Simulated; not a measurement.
# BiSb (model cell, started as rocksalt type): a soft mode frozen in, part 2 of 3

Wanted: the energy along a soft mode of BiSb (model cell, started as rocksalt type) and the structure at the end.

DFT PBE, scalar-relativistic, plane waves, PAW.

So far, highest frequency on the path or at a solved wavevector (cm⁻¹): step 2 (response at finite wavevector) 127. Also lowest frequency on the path (cm⁻¹): step 2 -112.

The structure was built from a prototype and need not be the compound's stable phase.

## 5. Energy along the mode, all amplitudes (two of the runs are shown above)

An imaginary frequency means negative curvature, so the energy should fall and then rise again as anharmonic terms take over.

This step gave:

* depth at the lowest point sampled: 26.89 meV/atom
* largest atomic shift at that point: 0.22 Å

Table of energy from the parent by largest atomic shift:

| largest atomic shift (Å) | energy from the parent (meV/atom) |
| --- | --- |
| 0.000 | 0 |
| 0.040 | -3.38 |
| 0.080 | -12.3 |
| 0.140 | -26.1 |
| 0.220 | -26.9 |
| 0.320 | 19.4 |

Displacement at unit largest shift by atom:

| atom | x (Å) | y (Å) | z (Å) | size |
| --- | --- | --- | --- | --- |
| Sb1 | 0.577 | -0.577 | -0.577 | 0.999 |
| Bi2 | -0.336 | 0.336 | 0.336 | 0.582 |

The lowest of the steps tried is at 0.22 Å, 26.9 meV/atom below the parent; the bottom of the well need not coincide with a step.

## 6. Relaxation from the frozen mode

Starting from the lowest point found, all atoms and the cell are let go, so that strain and other modes of the same symmetry can join in.

Input file input.yaml:

```yaml
crystal:
  lattice:
    - [0.0, 3.1978333823, 3.1978333823]
    - [3.1978333823, 0.0, 3.1978333823]
    - [3.1978333823, 3.1978333823, 0.0]
  atoms:
    - { symbol: Sb, position: [-0.0595795859, 0.019859862, 0.019859862] }
    - { symbol: Bi, position: [0.5347133529, 0.4884288824, 0.4884288824] }
kpoints:
  mp_grid: { grid: [12, 12, 12] }
hamiltonian:
  xc: pbe
scf:
  occupations: { method: methfessel_paxton, width: 0.2 }
output:
  forces: true
  stress: true
  eigenvalues: true
  write_density: true
  write_potential: true
  elf: true
  volumetric_format: npy
relax:
  adjacent_minimum: "off"
  f_tol: 0.002
  max_steps: 120
  cell: { stress_tol: 0.03 }
```

Started as:

```sh
$ dft run input.yaml --threads 4 --pin off --max-ram 7168MiB --backend cpu --events-out ev --progress --plain --runs-dir out
```

Numbers of over 12 decimals in the logs are rounded to 6 here.

Output:

```text
[...]
Crystal: 2 atoms, lattice volume = 65.403 Å³
Basis set: ecut = 420 eV, 1243 PW (Γ), exchange–correlation on 64×64×64 points (8 copies of the dense FFT grid, shifted against one another)
Bands: 19, of which v1, the nominal top of the filled ones, is band 15 counted from 1 (14 counted from 0)
Symmetry: 6 space group operations
[...]
k-points: 189 of 1728 (time reversal used)
[...]
SCF iter   1: F=—  HF=-18881.018252 eV  |F-HF|=—  |Δ(HF+E_count)|=         —  Δρ=1.61e-3  dr2=1.86e-3  ethr=1.77e-3  ⟨swp⟩=5.6  Hψ=17537  notcnv=0
[...]
SCF iter   6: F=-18881.016220 eV  HF=-18881.016220 eV  |F-HF|=4.28e-9  |Δ(HF+E_count)|=   1.64e-7  S|Δr|=    0.00e0  Δρ=8.90e-6  dr2=9.20e-8  ethr=3.33e-10  ⟨swp⟩=11.2  Hψ=29035  notcnv=0
SCF 1 converged in 6 iterations: F = -18881.016220 eV  dr2 = 9.20e-8
[...]
relax step   1: F+E_penalty+E_count = -18881.01621987 eV  Δ(F+E_penalty+E_count) = +0.000e0 eV  max|allowed force component| = 1.292e-1 eV/Å  Δτ_max = 0.0000 Å  P = +1.900 GPa  Ω = 65.403 Å³  (6 SCF iters, dr2 threshold 1.00e-7 eV, accepted)
Crystal: 2 atoms, lattice volume = 68.900 Å³
Basis set: ecut = 420 eV, 1333 PW (Γ), exchange–correlation on 64×64×64 points (8 copies of the dense FFT grid, shifted against one another)
[...]
SCF iter   6: F=-18881.032159 eV  HF=-18881.032159 eV  |F-HF|=4.99e-8  |Δ(HF+E_count)|=   7.41e-7  S|Δr|=    0.00e0  Δρ=8.44e-6  dr2=6.86e-8  ethr=6.67e-10  ⟨swp⟩=11.9  Hψ=31106  notcnv=0
SCF 2 converged in 6 iterations: F = -18881.032159 eV  dr2 = 6.86e-8
  Residual-converged pass: ⟨swp⟩=1.0  Hψ=4353  notcnv=0  max |occ|·‖R‖ = 7.1e-9 eV (tolerance 1.0e-8 eV)  dr2=6.86e-8  dr2_onsite=6.18e-9  max |Δocc| = 3.8e-10
relax step   2: F+E_penalty+E_count = -18881.03215895 eV  Δ(F+E_penalty+E_count) = -1.594e-2 eV  max|allowed force component| = 1.878e-1 eV/Å  Δτ_max = 0.0382 Å  P = -1.150 GPa  Ω = 68.900 Å³  energy of the carried Pulay correction = -6.700e-4 eV  (6 SCF iters, dr2 threshold 2.00e-7 eV, accepted)
Crystal: 2 atoms, lattice volume = 67.648 Å³
Basis set: ecut = 420 eV, 1321 PW (Γ), exchange–correlation on 64×64×64 points (8 copies of the dense FFT grid, shifted against one another)
[...]
SCF iter   5: F=-18881.046719 eV  HF=-18881.046719 eV  |F-HF|=5.76e-9  |Δ(HF+E_count)|=   9.14e-8  S|Δr|=    0.00e0  Δρ=7.24e-6  dr2=1.76e-8  ethr=6.67e-10  ⟨swp⟩=11.1  Hψ=29046  notcnv=0
SCF 3 converged in 5 iterations: F = -18881.046719 eV  dr2 = 1.76e-8
relax step   3: F+E_penalty+E_count = -18881.04671911 eV  Δ(F+E_penalty+E_count) = -1.456e-2 eV  max|allowed force component| = 6.267e-2 eV/Å  Δτ_max = 0.0218 Å  P = +0.067 GPa  Ω = 67.648 Å³  energy of the carried Pulay correction = -4.342e-4 eV  (5 SCF iters, dr2 threshold 2.00e-7 eV, accepted)
[...]
relax step   4: F+E_penalty+E_count = -18881.04985155 eV  Δ(F+E_penalty+E_count) = -3.132e-3 eV  max|allowed force component| = 1.715e-2 eV/Å  Δτ_max = 0.0126 Å  P = +0.312 GPa  Ω = 67.730 Å³  energy of the carried Pulay correction = -4.498e-4 eV  (4 SCF iters, dr2 threshold 2.00e-7 eV, accepted)
[...]
relax step   5: F+E_penalty+E_count = -18881.05204186 eV  Δ(F+E_penalty+E_count) = -2.190e-3 eV  max|allowed force component| = 1.455e-2 eV/Å  Δτ_max = 0.0145 Å  P = +0.226 GPa  Ω = 68.422 Å³  energy of the carried Pulay correction = -5.804e-4 eV  (4 SCF iters, dr2 threshold 2.00e-7 eV, accepted)
[...]
relax step   6: F+E_penalty+E_count = -18881.05237260 eV  Δ(F+E_penalty+E_count) = -3.307e-4 eV  max|allowed force component| = 3.149e-3 eV/Å  Δτ_max = 0.0019 Å  P = +0.046 GPa  Ω = 68.800 Å³  energy of the carried Pulay correction = -6.513e-4 eV  (4 SCF iters, dr2 threshold 2.00e-7 eV, accepted)
[...]
relax step   7: F+E_penalty+E_count = -18881.05237004 eV  Δ(F+E_penalty+E_count) = +2.560e-6 eV  max|allowed force component| = 1.084e-4 eV/Å  Δτ_max = 0.0002 Å  P = -0.002 GPa  Ω = 68.886 Å³  energy of the carried Pulay correction = -6.673e-4 eV  (4 SCF iters, dr2 threshold 8.64e-9 eV, accepted)
Basis set: ecut = 420 eV, 1321 PW (Γ), exchange–correlation on 64×60×60 points (8 copies of the dense FFT grid, shifted against one another)
[...]
SCF iter   7: F=-18881.052987 eV  HF=-18881.052987 eV  |F-HF|=7.28e-12  |Δ(HF+E_count)|=  4.73e-11  S|Δr|=    0.00e0  Δρ=5.38e-8  dr2=4.20e-12  ethr=1.00e-12  ⟨swp⟩=6.3  Hψ=16812  notcnv=0
SCF 8 converged in 7 iterations: F = -18881.052987 eV  dr2 = 4.20e-12
relax step   8: F+E_penalty+E_count = -18881.05298716 eV  Δ(F+E_penalty+E_count) = -6.171e-4 eV  max|allowed force component| = 5.306e-5 eV/Å  Δτ_max = 0.0000 Å  P = -0.002 GPa  Ω = 68.886 Å³  stress off target by 9.01e-3 GPa  SCF on the basis re-selected at this cell (its energy is not comparable with the rows above)  (7 SCF iters)
basis re-selected at this cell: Δ(F+E_penalty+E_count) = -6.171e-4 eV, ΔP = -0.000 GPa vs the last step (what re-selecting the basis moved, of the pressure what is left beyond the Pulay correction that the steps carried, after the strain that the cell walked since its last selection, with what the two solves' SCF thresholds leave and, on support functions, any second-order correction that the steps lacked; it is no measure of the basis error at this ecutwfc). The dense FFT grid was sized anew with the basis: this SCF ran on 32×30×30 points, the steps before it on 32×32×32, so part of this shift can come from that change (see relax.cell in the input reference). [rest of the remark cut]
SCF converged after 7 iterations
[...]
Free energy (F): -18881.052987 eV
[...]
Internal energy: -18881.054826 eV  (E = F + TS)
E sigma→0 (E₀):  -18881.053447 eV
Entropy (-TS):   0.001839 eV (0.920 meV/atom)
Fermi energy:    9.023220 eV
[...]
--- Forces (eV/Å), atoms counted from 1 ---
  atom   1  Sb    -0.00005306     0.00005306     0.00005306
  atom   2  Bi     0.00005306    -0.00005306    -0.00005306
  max |Σ_I F_I| component: 2.63e-9 eV/Å
--- Stress (GPa, compression-positive) ---
       -0.001921      -0.005467      -0.005467
       -0.005467      -0.001921       0.005467
       -0.005467       0.005467      -0.001921
  P = ⅓ Tr σ = -0.0019 GPa (-0.019 kbar)
--- Band table (eV; the first three rows and the last of 189) ---
  k-point 0: bands = [... 11 lower, 2.8461, 7.4370, 7.7547, 7.7547, 11.3405, 11.8675, 11.8675, 14.6177]
  k-point 1: bands = [... 11 lower, 2.6633, 7.4723, 7.7406, 7.7609, 11.2749, 11.6223, 11.7122, 14.2729]
  k-point 2: bands = [... 11 lower, 2.1730, 7.5048, 7.7070, 7.8428, 10.8731, 11.2048, 11.3143, 14.0285]
  k-point 188: bands = [... 11 lower, 0.1978, 8.2646, 8.2646, 8.3565, 9.6659, 9.6659, 10.0661, 15.9641]
--- Relaxed structure (7 steps of the walk, 7 accepted, 1 SCFs on fresh bases) ---
  F+E_penalty+E_count = -18881.05298716 eV   max|allowed force component| = 5.306e-5 eV/Å   (the final SCF, on the basis selected at the relaxed cell)
  cell:  # Å, volume = 68.8857 Å³
    - [-0.167319, 3.339390, 3.339390]
    - [3.172070, -1.3877787807814457e-17, 3.172070]
    - [3.172070, 3.172070, 0.0]
  atoms:
    - { symbol: Sb, position: [-0.063063, 0.021021, 0.021021] }
    - { symbol: Bi, position: [0.538196, 0.487268, 0.487268] }
```

The job ended after 48 s (4 threads of Arm Neoverse V2, shared host; peak memory 0.57 GiB).

The steps of the relaxation:

| step | energy less that of the first step (eV) | largest force component (eV/Å) | pressure (GPa) | volume (Å³) |
| --- | --- | --- | --- | --- |
| 1 | 0.0000 | 0.1292 | 1.90 | 65.40 |
| 2 | -0.0159 | 0.1878 | -1.15 | 68.90 |
| 3 | -0.0305 | 0.0627 | 0.07 | 67.65 |
| 4 | -0.0336 | 0.0171 | 0.31 | 67.73 |
| 5 | -0.0358 | 0.0145 | 0.23 | 68.42 |
| 6 | -0.0362 | 0.0031 | 0.05 | 68.80 |
| 7 | -0.0361 | 0.0001 | 0.00 | 68.89 |
| 8* | -0.0368 | 0.0001 | 0.00 | 68.89 |

Relaxation steps marked * repeat the geometry before them on a plane-wave basis chosen anew for their cell, so energy and pressure can jump there.

The run keeps the 6 symmetry operations that it works with, so distortions that break them were not tested.

| conventional cell, symmetrised | before | after | change |
| --- | --- | --- | --- |
| a (Å) | 4.522 | 4.486 | -0.8 % |
| b (Å) | 4.522 | 4.486 | -0.8 % |
| c (Å) | 11.078 | 11.858 | +7.0 % |
| volume (Å³/atom) | 32.70 | 34.44 | +5.3 % |

The atoms that moved most (Å, as changes of fractional coordinates times the final cell):

| atom | dx | dy | dz | length |
| --- | --- | --- | --- | --- |
| Sb1 | 0.008 | -0.008 | -0.008 | 0.014 |
| Bi2 | -0.008 | 0.008 | 0.008 | 0.014 |

The relaxed structure:

```xyz
2
Lattice="-0.1673 3.3394 3.3394 3.1721 0.0000 3.1721 3.1721 3.1721 0.0000" Properties=species:S:1:pos:R:3 pbc="T T T"
Sb    0.1439   -0.1439   -0.1439
Bi    3.0012    3.3429    3.3429
```

This step gave:

| Quantity | Value |
| --- | --- |
| pressure | -0.001921 GPa |
| volume per atom | 34.44 Å³ |
| gap on the k-mesh | 0.1199 eV |

Valence density in the bc plane of a cell with a along [110], b along [-110] and c along [001] of the cube at fractional x = 0.000, with atoms of Sb and Bi within 0.2 Å of it. It is the smooth field of the valence electrons, not physical close to the nuclei.

Values in e/Å³, 19 rows by 14 columns, each cell a mean:
```
13  3  1  0  0  0  0  0  0  0  0  2  8 19
 5  2  0  0  0  0  0  0  0  0  0  1  3  7
 1  1  0  0  0  0  0  0  0  0  0  0  1  1
 0  0  0  0  0  0  0  0  0  0  0  0  0  0
 0  0  0  0  0  0  0  0  0  0  0  0  0  0
 0  0  0  0  0  0  0  0  0  0  0  0  0  0
 1  1  0  0  0  0  0  0  0  0  0  0  1  1
 5  4  1  0  0  0  0  0  0  0  0  0  1  4
 7  6  3  1  0  0  0  0  0  0  0  1  2  6
 7  6  3  1  0  0  0  0  0  0  0  1  2  6
 5  4  2  1  0  0  0  0  0  0  0  0  1  3
 1  1  1  0  0  0  0  0  0  0  0  0  0  1
 0  0  0  0  0  0  0  0  0  0  0  0  0  0
 0  0  0  0  0  0  0  0  0  0  0  0  0  0
 0  0  0  0  0  0  0  0  0  0  0  0  0  0
 0  0  0  0  0  0  0  0  0  0  0  0  0  0
 1  0  0  0  0  0  0  0  0  0  0  0  1  1
 3  1  0  0  0  0  0  0  0  0  0  1  2  4
10  2  1  0  0  0  0  0  0  0  0  2  8 16
```
Columns run along b (4.7 Å), rows up along c (6.5 Å), edges of the conventional cell, whose origin can differ from the input's. Atoms in or near the plane, at fractional coordinates: Sb at (0.96, 0.98), Bi at (0.03, 0.51).

Electrostatic potential energy in the bc plane of a cell with a along [110], b along [-110] and c along [001] of the cube at fractional x = 0.000, with atoms of Sb and Bi within 0.2 Å of it. With pseudopotentials it is smooth inside the atoms' cores, unlike the true potential.

Ten even steps from '_' (-68 eV) to '@' (13 eV), each cell a mean:
```
****##@@@@@@@@@@@@@@%%******
****##@@@@@@@@@@@@@@%%******
**##%%@@@@@@@@@@@@@@@@%%##**
%%@@@@@@@@@@@@@@@@@@@@@@%%%%
@@@@@@@@@@@@@@@@@@@@@@@@@@@@
%%%%@@@@@@@@@@@@@@@@@@@@@@%%
++**%%@@@@@@@@@@@@@@@@@@%%**
__..++%%@@@@@@@@@@@@@@%%++..
____::##@@@@@@@@@@@@@@##--__
____..##@@@@@@@@@@@@@@%%--__
__..==##@@@@@@@@@@@@@@%%**::
++**##%%@@@@@@@@@@@@@@@@%%**
%%%%@@@@@@@@@@@@@@@@@@@@@@%%
@@@@@@@@@@@@@@@@@@@@@@@@@@@@
@@@@@@@@@@@@@@@@@@@@@@@@@@@@
@@@@@@@@@@@@@@@@@@@@@@@@@@%%
##%%@@@@@@@@@@@@@@@@@@%%####
**##%%@@@@@@@@@@@@@@%%##****
****##@@@@@@@@@@@@@@%%******
```
Columns run along b (4.7 Å; values clipped at the 3rd and 97th percentile), rows up along c (6.5 Å), edges of the conventional cell, whose origin can differ from the input's. Atoms in or near the plane, at fractional coordinates: Sb at (0.96, 0.98), Bi at (0.03, 0.51).

ELF in the bc plane of a cell with a along [110], b along [-110] and c along [001] of the cube at fractional x = 0.000, with atoms of Sb and Bi within 0.2 Å of it. It is the smooth field of the valence electrons, not physical close to the nuclei.

Ten even steps from '0' (0.00) to '9' (0.61), each cell a mean:
```
03696212476400
14795101366521
56884101256654
88862000135777
98742000014689
76542100013677
66653210024666
34654310126774
22565321136762
21565421137762
34665321126775
77764210014777
76643100002467
54321000001244
54310000012455
88741000135778
78973101357666
36895111476532
03796212476400
```
Columns run along b (4.7 Å), rows up along c (6.5 Å), edges of the conventional cell, whose origin can differ from the input's. Atoms in or near the plane, at fractional coordinates: Sb at (0.96, 0.98), Bi at (0.03, 0.51).

The distorted start has space group R3m; the relaxation ends in R3m.

## 7. The new phase in its own primitive cell

The relaxed structure is symmetrised, reduced to its primitive cell and relaxed tightly, as its phonons need.

Input file input.yaml:

```yaml
crystal:
  lattice:
    - [2.2429925387, 1.294992346, 3.9525966182]
    - [-2.2429925387, 1.294992346, 3.9525966182]
    - [0.0, -2.589984692, 3.9525966182]
  atoms:
    - { symbol: Sb, position: [0.0210208782, 0.0210208782, 0.0210208782] }
    - { symbol: Bi, position: [0.487267866, 0.487267866, 0.487267866] }
kpoints:
  mp_grid: { grid: [9, 9, 9] }
hamiltonian:
  xc: pbe
scf:
  occupations: { method: methfessel_paxton, width: 0.2 }
output:
  forces: true
  stress: true
  eigenvalues: true
relax:
  adjacent_minimum: "off"
  f_tol: 0.001
  max_steps: 60
  cell: { stress_tol: 0.01 }
```

Output:

```text
[...]
Crystal: 2 atoms, lattice volume = 68.886 Å³
Basis set: ecut = 420 eV, 1321 PW (Γ), exchange–correlation on 64×64×64 points (8 copies of the dense FFT grid, shifted against one another)
Bands: 19, of which v1, the nominal top of the filled ones, is band 15 counted from 1 (14 counted from 0)
Symmetry: 6 space group operations
[...]
k-points: 85 of 729 (time reversal used)
[...]
k-point 84: bands = [... 11 lower, 0.2579, 6.7561, 7.8798, 8.5410, 9.8909, 10.1589, 11.5065, 15.5836]
--- Relaxed structure (5 steps of the walk, 5 accepted, 1 SCFs on fresh bases) ---
[...]
cell:  # Å, volume = 68.8347 Å³
    - [2.243762, 1.295437, 3.946965]
    - [-2.243762, 1.295437, 3.946965]
    - [0, -2.590873, 3.946965]
  atoms:
    - { symbol: Sb, position: [0.021013, 0.021013, 0.021013] }
    - { symbol: Bi, position: [0.487276, 0.487276, 0.487276] }
[key lines of the parts left out:]
SCF converged after 7 iterations
Free energy (F): -18881.059531 eV
Fermi energy:    9.001590 eV
P = ⅓ Tr σ = -0.0027 GPa (-0.027 kbar)
```

Wall time 17 s (4 threads); peak memory 0.47 GiB; 64 s of CPU time.

The steps of the relaxation:

| step | energy less that of the first step (eV) | largest force component (eV/Å) | pressure (GPa) | volume (Å³) |
| --- | --- | --- | --- | --- |
| 1 | 0.0000 | 0.0064 | -0.02 | 68.89 |
| 2 | 0.0000 | 0.0086 | 0.02 | 68.85 |
| 3 | 0.0000 | 0.0021 | 0.00 | 68.86 |
| 4 | 0.0000 | 0.0008 | -0.01 | 68.86 |
| 5 | 0.0000 | 0.0004 | 0.00 | 68.83 |
| 6* | 0.0000 | 0.0004 | 0.00 | 68.83 |

Relaxation steps marked * repeat the geometry before them on a plane-wave basis chosen anew for their cell, so energy and pressure can jump there.

Forces are held to the 6 operations that the run works with; a distortion that breaks them can't arise in this run.

| conventional cell, symmetrised | before | after | change |
| --- | --- | --- | --- |
| a (Å) | 4.486 | 4.488 | +0.0 % |
| b (Å) | 4.486 | 4.488 | +0.0 % |
| c (Å) | 11.858 | 11.841 | -0.1 % |
| volume (Å³/atom) | 34.44 | 34.42 | -0.1 % |

The relaxed structure:

```cif
data_structure
_symmetry_space_group_name_H-M 'P 1'
_symmetry_Int_Tables_number 1
_cell_length_a 4.7214
_cell_length_b 4.7214
_cell_length_c 4.7214
_cell_angle_alpha 56.750
_cell_angle_beta 56.750
_cell_angle_gamma 56.750
_cell_volume 68.83
loop_
_atom_site_label
_atom_site_type_symbol
_atom_site_fract_x
_atom_site_fract_y
_atom_site_fract_z
_atom_site_occupancy
Sb1 Sb 0.02101 0.02101 0.02101 1
Bi2 Bi 0.48728 0.48728 0.48728 1
```

Numbers from this step:

```
pressure           : -0.002652 GPa
volume per atom    : 34.42 Å³
gap on the k-mesh  : 0.2994 eV
direct gap on mesh : 0.5881 eV
```

The largest force component left is 0.43 meV/Å and the pressure is -0.003 GPa, within the tolerances set. The cell now holds 34.42 Å³/atom.

[end of part 2 of 3]

[Logs are printed without paths, hosts, clocks, repeated set-up lines and the standing remarks that a program may print on its own settings, such as how far it seeks lower states.]

[Hosts, paths, dates, database ids (printed as entryN), source tags and the programs' standing remarks are cut or masked in the printed files.]
